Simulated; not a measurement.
# Calculated records

### CaO (Fm-3m):Mg_Ca (0), core-level shifts

The cell holds 64 atoms: 31 Ca, 32 O and 1 Mg. Cell: a = 9.660 Å, b = 9.660 Å, c = 9.660 Å, α = 90.0°, β = 90.0°, γ = 90.0°. It derives from CaO (space group Fm-3m). Nearest the centre at fractional (0.500, 0.500, 0.500): Mg57 at 0.00 Å, O61 at 2.32 Å, O31 at 2.32 Å, O46 at 2.32 Å, O62 at 2.32 Å, O63 at 2.32 Å, O53 at 2.32 Å, Ca27 at 3.38 Å.

- method: plane-wave PAW DFT, PBE; core-level binding energies by total-energy differences with a full core hole, atom by atom; PAW set soft_1
- program: unnamed code
- settings: cutoff 420 eV, 1×1×1 k-mesh, smearing width 0.01 eV, host energy dense -1193.86 eV/atom, host miss at planned k 0.0410341 eV/atom, planned k 1x1x1 Gamma-centred, labelled O_a: 4, Ca_b: 0, Mg_c: 56, O_d: 60, Ca_e: 26, O_f: 15, Ca_g: 48, PAW set soft 1, cell from the host's, relaxed in a run of its own
- cost: 1 run, 2.7 min in all on 4 threads of Arm Neoverse V2, shared host (the runs of this entry)
- notes: One k-point samples the zone, so gaps and level spacings can miss the band edges. Limits: sampling at the zone centre alone can move energies of charged and open-shell states by tenths of an eV or more in cells of this size; PBE makes the gap too small and tends to spread out bound carriers.
- shift of Ca 2p on Ca49, 4.8 Å from the centre: +0.08 eV
- shift of O 1s on O61, 2.3 Å from the centre: +0.08 eV
- shift of Ca 2p on Ca27, 3.4 Å from the centre: -0.03 eV
- shift of O 1s on O16, 4.2 Å from the centre: -0.01 eV

The largest shift is +0.08 eV, on Ca49: under the 0.1 to 0.2 eV that photoemission resolves. Total-energy differences hold the final-state screening. The far atom is only some ångströms off, so it stands for the bulk roughly; holes see their images.

[Hosts, paths, dates, database ids (printed as entryN), source tags and the programs' standing remarks are cut or masked in the printed files.]
